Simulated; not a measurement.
## How the smearing shapes the phonons of Al-Os-Al stack of (100) layers

Wanted: frequencies of Al-Os-Al stack of (100) layers solved wavevector by wavevector at several smearings. The first relaxation steps of the session are not shown, so no cell shown is the starting entry, unless a step says so.

Program: an electronic-structure code. Level of theory: DFT LDA, scalar-relativistic, plane waves, PAW; PAW set soft_1. Results are calculated unless marked as measured.

**1. The cell after earlier relaxation steps**

The cell holds 3 atoms: 2 Al and 1 Os. Its edges and angles: a = 2.949 Å, b = 2.949 Å, c = 31.464 Å, α = 90.0°, β = 90.0°, γ = 90.0°. Vacuum lies along c.

**2. Relaxing tightly for phonons**

Phonons are second derivatives about the minimum, so the remaining forces must be small: the thresholds are tightened. Earlier relaxation steps are not shown.

input.yaml

```yaml
crystal:
  lattice:
    - [2.94851564, 0.0, 0.0]
    - [0.0, 2.94851564, 0.0]
    - [0.0, 0.0, 31.4635181842]
  atoms:
    - { symbol: Al, position: [0.0, 0.0, 0.1909355616] }
    - { symbol: Os, position: [0.5, 0.5, 0.2356977359] }
    - { symbol: Al, position: [0.0, 0.0, 0.2804599102] }
  periodic: [true, true, false]
kpoints:
  mp_grid: { grid: [10, 10, 1] }
hamiltonian:
  xc: lda
  pseudopotentials: { kind: paw, paw: { folder: soft_1 }, xc_functional: pbe }
scf:
  occupations: { method: methfessel_paxton, width: 0.2 }
output:
  forces: true
  stress: true
  eigenvalues: true
  write_density: true
  write_potential: true
  elf: true
  volumetric_format: npy
relax:
  adjacent_minimum: "off"
  f_tol: 0.001
  max_steps: 60
  cell: { stress_2d_tol: 0.002 }
```

On the command line:

```bash
> dft run input.yaml --threads 4 --pin off --max-ram 12288MiB --backend cpu --events-out ev --progress --plain --runs-dir out
```

Numbers of over 12 decimals in the logs are rounded to 6 here.

The log of the run:

```text
[the first part of the log is left out]
  E_paw        = -9674.268450  (= ΣΔE_a)
  E_vpaw       = -265.551366  (= ΣTr[D̂ρ^β])
  E_aug_tail   = 0.000471  (compensation charges beyond the density's cutoff)
  E_ewald      = 15443.444389
  E_core_change = 0.474256  (= ΣΔE_core)
  E_smearing   = -0.007342  (= −TS)
  E_closure    = 0.000000  (closes the sum)
  Σ components = -12144.651932   (vs F -12144.651932, Δ=0.00e0)
--- Forces (eV/Å), atoms counted from 1 ---
  atom   1  Al    -0.00000000     0.00000000     0.00003024
  atom   2  Os    -0.00000000    -0.00000000     0.00000000
  atom   3  Al     0.00000000     0.00000000    -0.00003024
  max |Σ_I F_I| component: 4.63e-23 eV/Å
--- 2D stress c σ (N/m, compression-positive) ---
        0.000182      -0.000000       0.000000
       -0.000000       0.000182       0.000000
        0.000000       0.000000       0.000000
  P = ½ c Tr σ = 0.0002 N/m
--- Band table (eV; the first three rows and the last of 21) ---
  k-point 0: bands = ["-89.5587", "-48.9337", "-48.9337", "-48.9146", "-14.7417", "-10.8521", "-9.1331", "-8.7000", "-5.3458", "-5.3458", "-4.2463", "-3.9237", "-3.3749", "-0.4098", "-0.1635"]
  k-point 1: bands = ["-89.5576", "-48.9594", "-48.9315", "-48.9119", "-14.5203", "-10.7755", "-8.9750", "-8.5905", "-5.6879", "-5.3001", "-4.2678", "-4.1839", "-3.0800", "-0.2727", "0.0095"]
  k-point 2: bands = ["-89.5550", "-49.0261", "-48.9258", "-48.9049", "-13.8832", "-10.5823", "-8.6090", "-8.2676", "-6.2574", "-5.1768", "-5.0037", "-4.0671", "-2.5928", "-0.7641", "0.2376"]
  k-point 20: bands = ["-89.5373", "-49.1671", "-49.1671", "-48.8609", "-11.2260", "-8.6726", "-8.6726", "-6.0631", "-5.5288", "-5.5288", "-2.9442", "-2.0820", "-1.5326", "-0.6443", "0.1986"]
--- Relaxed structure (3 steps of the walk, 3 accepted, 1 SCFs on fresh bases) ---
  F+E_penalty+E_count = -12144.65193151 eV   max|allowed force component| = 3.024e-5 eV/Å   (the final SCF, on the basis selected at the relaxed cell)
  cell:  # Å, volume = 273.7790 Å³
    - [2.949826, 0, 0]
    - [0, 2.949826, 0]
    - [0, 0, 31.4635181842]
  atoms:
    - { symbol: Al, position: [0, 0, 0.191000] }
    - { symbol: Os, position: [0.5, 0.5, 0.235698] }
    - { symbol: Al, position: [0, 0, 0.280396] }
```

It took 10 s on 4 threads of Arm Neoverse V1, shared host; peak memory 0.52 GiB.

Little changed from the start: no atom moved by 0.005 Å and no cell edge by 0.1 %.

This step gave:

```
metallic on mesh  : yes
gap on the k-mesh : 0 eV
```

Electrostatic potential energy in the ca plane at fractional y = 0.000, with atoms of Al within 0.2 Å of it. With pseudopotentials it is smooth inside the atoms' cores, unlike the true potential.

Ten even steps from '0' (-21 eV) to '9' (0 eV), each cell a mean:
```
99999999999986117603761384047999999999999999
99999999999987400026774000268999999999999999
99999999999998754567877545689999999999999999
99999999999999887788778877889999999999999999
99999999999998876677777766789999999999999999
99999999999998631147776211478999999999999999
99999999999987303204772141058999999999999999
99999999999986129913760597037999999999999999
```
Columns run along c (16.0 Å, from fractional 0.00 to 0.51 of the cell; values clipped at the 3rd and 97th percentile), rows up along a (2.9 Å). Atoms in or near the plane, at fractional coordinates: Al at (0.19, 0.00), Al at (0.28, 0.00).

Valence density in the ca plane at fractional y = 0.000, with atoms of Al within 0.2 Å of it. It is the smooth field of the valence electrons, not physical close to the nuclei.

Values in e/Å³, 5 rows by 16 columns, each cell a mean:
```
0.00 0.00 0.00 0.00 0.04 0.11 0.16 0.26 0.18 0.11 0.05 0.01 0.00 0.00 0.00 0.00
0.00 0.00 0.00 0.00 0.03 0.14 0.27 0.33 0.28 0.15 0.04 0.00 0.00 0.00 0.00 0.00
0.00 0.00 0.00 0.00 0.03 0.12 0.27 0.35 0.28 0.14 0.03 0.00 0.00 0.00 0.00 0.00
0.00 0.00 0.00 0.00 0.03 0.14 0.25 0.31 0.27 0.15 0.04 0.01 0.00 0.00 0.00 0.00
0.00 0.00 0.00 0.00 0.04 0.10 0.13 0.24 0.14 0.10 0.05 0.01 0.00 0.00 0.00 0.00
```
Columns run along c (16.0 Å, from fractional 0.00 to 0.51 of the cell), rows up along a (2.9 Å). Atoms in or near the plane, at fractional coordinates: Al at (0.19, 0.00), Al at (0.28, 0.00).

ELF in the ca plane at fractional y = 0.000, with atoms of Al within 0.2 Å of it. It is the smooth field of the valence electrons, not physical close to the nuclei.

Values, 5 rows by 16 columns, each cell a mean:
```
0.00 0.00 0.02 0.15 0.51 0.36 0.18 0.37 0.21 0.31 0.54 0.17 0.02 0.00 0.00 0.00
0.00 0.00 0.01 0.10 0.37 0.58 0.53 0.44 0.52 0.58 0.40 0.11 0.02 0.00 0.00 0.00
0.00 0.00 0.01 0.08 0.31 0.57 0.53 0.43 0.52 0.59 0.34 0.09 0.01 0.00 0.00 0.00
0.00 0.00 0.01 0.11 0.42 0.53 0.45 0.44 0.46 0.51 0.45 0.13 0.02 0.00 0.00 0.00
0.00 0.00 0.02 0.16 0.54 0.32 0.17 0.33 0.17 0.29 0.57 0.19 0.02 0.00 0.00 0.00
```
Columns run along c (16.0 Å, from fractional 0.00 to 0.51 of the cell), rows up along a (2.9 Å). Atoms in or near the plane, at fractional coordinates: Al at (0.19, 0.00), Al at (0.28, 0.00).

**3. Wavevectors along a line: Fermi–Dirac smearing of 0.1 eV**

Each wavevector is solved by itself, so no interpolation smooths a dip of the branch.

input.yaml

```yaml
crystal:
  lattice:
    - [2.9498262156, 0.0, 0.0]
    - [0.0, 2.9498262156, 0.0]
    - [0.0, 0.0, 31.4635181842]
  atoms:
    - { symbol: Al, position: [0.0, 0.0, 0.1909996009] }
    - { symbol: Os, position: [0.5, 0.5, 0.2356977359] }
    - { symbol: Al, position: [0.0, 0.0, 0.2803958709] }
  periodic: [true, true, false]
kpoints:
  mp_grid: { grid: [16, 16, 1] }
hamiltonian:
  xc: lda
  pseudopotentials: { kind: paw, paw: { folder: soft_1 }, xc_functional: pbe }
scf:
  occupations: { method: fermi_dirac, width: 0.1 }
output:
  eigenvalues: true
phonons:
  method: dfpt
  qpoints:
    - [0, 0, 0]
    - [0.0, 0.0625, 0.0]
    - [0.0, 0.1875, 0.0]
    - [0.0, 0.3125, 0.0]
    - [0.0, 0.4375, 0.0]
```

The log of the run:

```text
Warning: crystal.symmetry: narrowed to the stabiliser of the run's FFT grids — unitary ops 16 → 8. A phonons.method: dfpt run fills in the rows of the dynamical matrix that it does not solve by its symmetry operations, which is exact only for operations that map its FFT grids onto themselves: filled in by any other, the frequencies could depend on the order in which like atoms are typed, or, by more than the grids' own error, on where the crystal sits among the grids' points. Excluded: 8 operations. The run can therefore solve more perturbations, solve them on more k-points, or both, and cost more. [rest of the remark cut]
[...]
Crystal: 3 atoms, lattice volume = 273.779 Å³
Basis set: ecut = 420 eV, 5221 PW (Γ), exchange–correlation on 40×40×432 points (8 copies of the dense FFT grid, shifted against one another)
Bands: 15, of which v1, the nominal top of the filled ones, is band 11 counted from 1 (10 counted from 0)
Symmetry: 16 space group operations
k-points: 45 of 256 (irreducible under 8 space group operations)
[...]
SCF iter   1: F=—  HF=-12147.568616 eV  |F-HF|=—  |Δ(HF+E_count)|=         —  Δρ=2.98e-2  dr2=1.49e1  ethr=3.10e-3  ⟨swp⟩=16.0  Hψ=7545  notcnv=0
[...]
SCF iter  13: F=-12144.692693 eV  HF=-12144.692693 eV  |F-HF|=4.37e-11  |Δ(HF+E_count)|=  4.18e-11  Δρ=3.99e-8  dr2=8.57e-12  ethr=1.00e-12  ⟨swp⟩=16.2  Hψ=6534  notcnv=0
SCF 1 converged in 13 iterations: F = -12144.692693 eV  dr2 = 8.57e-12
[...]
NSCF: frozen V_eff on 45 k-points
WARN: eigensolver did not converge (k=32): 1 band(s) unlocked after 3 eigensolves, warm-restarted (20 sweeps on the last) at ethr=1.03e-12 eV (storage-precision floor; scheduled 1.00e-12 eV) (lowest unlocked band 14, counted from 0; max residual 3.23e-4 eV among the unlocked bands, 3.23e-4 eV over every band; other slots of this pass that fall short are told together in one closing line; warning suppressed until the next SCF loop or pass starts)
[...]
DFPT response loops at q = (0, 0, 0) (fractional): preconditioner auto → none (partly filled bands, converged f_vac=0.751); β = 0.50; Broyden in place of MSR1
[...]
SCF converged after 13 iterations
Free energy (F): -12144.692693 eV
[...]
Internal energy: -12144.613525 eV  (E = F + TS)
E sigma→0 (E₀):  -12144.653109 eV
Entropy (-TS):   -0.079167 eV (-26.389 meV/atom)
Fermi energy:    -3.941994 eV
[...]
--- Band table (eV; the first three rows and the last of 45) ---
  k-point 0: bands = [... 7 lower, -8.6275, -5.2753, -5.2753, -4.1857, -3.8562, -3.3133, -0.3820, -0.1417]
  k-point 1: bands = [... 7 lower, -8.5844, -5.4252, -5.2572, -4.1598, -3.9989, -3.1836, -0.3261, -0.0726]
  k-point 2: bands = [... 7 lower, -8.4569, -5.7629, -5.2050, -4.3660, -4.0923, -2.8921, -0.1783, 0.1231]
  k-point 44: bands = [... 7 lower, -5.9957, -5.4497, -5.4497, -2.8666, -2.0129, -1.4592, -0.5695, 0.2674]
--- Phonons (Γ-DFPT): 6 representative perturbations + reference (Σ response iterations 25) ---
  ASR residual: 1.097e-4 → 0.000e0 eV/Å²; symmetrization residual: 1.842e-6 eV/Å²
  The last average, over the group as it would stand without the narrowing to the FFT grids, took up to 1.202e-6 eV/Å² of the zone centre's force constants
  ASR residual per site (eV/Å²): 4.04e-5 1.10e-4 4.00e-5
  Γ frequencies (cm⁻¹): 0.00 0.00 0.00 228.22 254.57 254.57 270.39 270.39 326.06
  non-analytic LO–TO correction: not included (Born effective charges unavailable; polar crystals: no LO–TO splitting at Γ)
--- Phonons (arbitrary-q DFPT): 5 explicit q-points ---
  q = [0, 0, 0] (of the zone-centre solve; hermiticity 3.26e-7, symmetrization 1.83e-12, taken by the last average 1.06e-7): -0.00 -0.00 0.00 228.22 254.57 254.57 270.39 270.39 326.06
  q = [0, 0.0625, 0] (9 solved perturbations on 144 of 256 k-point pairs; hermiticity 2.25e-7, symmetrization 7.59e-10, taken by the last average 3.67e-7): -2.22 26.05 30.04 225.75 253.75 257.99 269.72 270.05 327.46
[...]
sum rule: each row above includes the acoustic sum rule's correction from the zone centre's row sums; it moved no ω² by more than (0.64 cm⁻¹)²
```

It took 11 min on 4 threads; peak memory 1.5 GiB.

Each wavevector solved by linear response. Table of frequency by |q| along the line; 7 of 9 lines:

```tsv
|q| along the line (Å⁻¹)	mode 1 (cm⁻¹)	mode 2 (cm⁻¹)	mode 3 (cm⁻¹)	mode 4 (cm⁻¹)	mode 5 (cm⁻¹)	mode 6 (cm⁻¹)	mode 7 (cm⁻¹)
0.000	0	0	0	228	255	255	270
0.133	-2.22	26.1	30.0	226	254	258	270
0.399	-14.5	74.2	88.3	221	249	265	267
0.666	-36.8	111	127	219	246	259	267
0.932	-62.0	130	149	219	245	255	268
```

**4. Wavevectors along a line: Fermi–Dirac smearing of 0.25 eV**

The smearing blurs the Fermi surface that screens the phonons; a Fermi–Dirac width is an electronic temperature.

Changes to input.yaml since step 3:

```diff
@@ -16,3 +16,3 @@
 scf:
-  occupations: { method: fermi_dirac, width: 0.1 }
+  occupations: { method: fermi_dirac, width: 0.25 }
 output:
```

Wider smearing eases the sum over k-points of a metal but moves the result away from its zero-temperature value.

The log of the run:

```text
[...]
band count auto-derived: 18 (N_el = 22.0; filled up to band 11; 15 by the electrons, moments and atoms)
[...]
Crystal: 3 atoms, lattice volume = 273.779 Å³
Basis set: ecut = 420 eV, 5221 PW (Γ), exchange–correlation on 40×40×432 points (8 copies of the dense FFT grid, shifted against one another)
Bands: 18, of which v1, the nominal top of the filled ones, is band 11 counted from 1 (10 counted from 0)
Symmetry: 16 space group operations
k-points: 45 of 256 (irreducible under 8 space group operations)
[...]
SCF iter   1: F=—  HF=-12147.702724 eV  |F-HF|=—  |Δ(HF+E_count)|=         —  Δρ=2.93e-2  dr2=1.44e1  ethr=3.10e-3  ⟨swp⟩=16.5  Hψ=8986  notcnv=0
[...]
SCF iter  12: F=-12144.861245 eV  HF=-12144.861245 eV  |F-HF|=1.27e-11  |Δ(HF+E_count)|=  2.18e-11  Δρ=2.51e-8  dr2=2.37e-12  ethr=1.00e-12  ⟨swp⟩=19.3  Hψ=8142  notcnv=0
SCF 1 converged in 12 iterations: F = -12144.861245 eV  dr2 = 2.37e-12
[...]
SCF converged after 12 iterations
Free energy (F): -12144.861245 eV
[...]
Internal energy: -12144.497843 eV  (E = F + TS)
E sigma→0 (E₀):  -12144.679544 eV
Entropy (-TS):   -0.363401 eV (-121.134 meV/atom)
Fermi energy:    -3.990968 eV
[...]
--- Band table (eV; the first three rows and the last of 45) ---
  k-point 0: bands = [... 7 lower, -8.6919, -5.3462, -5.3462, -4.2018, -3.9346, -3.3084, -0.3674 (-0.3746°), -0.1293 (-0.1575°), ... 3 higher]
  k-point 1: bands = [... 7 lower, -8.6486, -5.4921, -5.3282, -4.1760, -4.0765, -3.1808, -0.3113 (-0.3181°), -0.0602 (-0.0886°), ... 3 higher]
  k-point 2: bands = [... 7 lower, -8.5194, -5.8223, -5.2763, -4.4417, -4.1085, -2.8913, -0.1635 (-0.1684°), 0.1356 (0.1085°), ... 3 higher]
  k-point 44: bands = [... 7 lower, -6.0520, -5.4802, -5.4802, -2.8626, -2.0893, -1.4454, -0.5880, 0.2074, ... 3 higher]
  ° read free of the cell's end (the report's vacuum.weakly_bound_levels)
[...]
ASR residual: 8.419e-4 → 0.000e0 eV/Å²; symmetrization residual: 1.086e-6 eV/Å²
[...]
ASR residual per site (eV/Å²): 6.14e-5 8.42e-4 6.12e-5
  Γ frequencies (cm⁻¹): 0.00 0.00 0.00 235.72 254.15 254.15 272.13 272.13 328.21
[...]
--- Phonons (arbitrary-q DFPT): 5 explicit q-points ---
[...]
```

The job ended after 12 min (4 threads; peak memory 1.6 GiB).

Each wavevector solved by linear response. The frequency by |q| along the line; 7 of 9 lines:

```tsv
|q| along the line (Å⁻¹)	mode 1 (cm⁻¹)	mode 2 (cm⁻¹)	mode 3 (cm⁻¹)	mode 4 (cm⁻¹)	mode 5 (cm⁻¹)	mode 6 (cm⁻¹)	mode 7 (cm⁻¹)
0.000	0	0	0	236	254	254	272
0.133	-3.49	26.4	33.1	233	254	258	271
0.399	-15.7	75.3	91.8	228	250	267	279
0.666	-32.8	114	131	226	247	261	291
0.932	-50.9	135	152	226	246	257	295
```

Against step 3 (now smearing width 0.25 eV), the free energy moves by -56.2 meV an atom.

(Part 1 of 2 ends here.)

[Logs are printed without paths, hosts, clocks, repeated set-up lines and the standing remarks that a program may print on its own settings, such as how far it seeks lower states.]

[Hosts, paths, dates, database ids (printed as entryN), source tags and the programs' standing remarks are cut or masked in the printed files.]
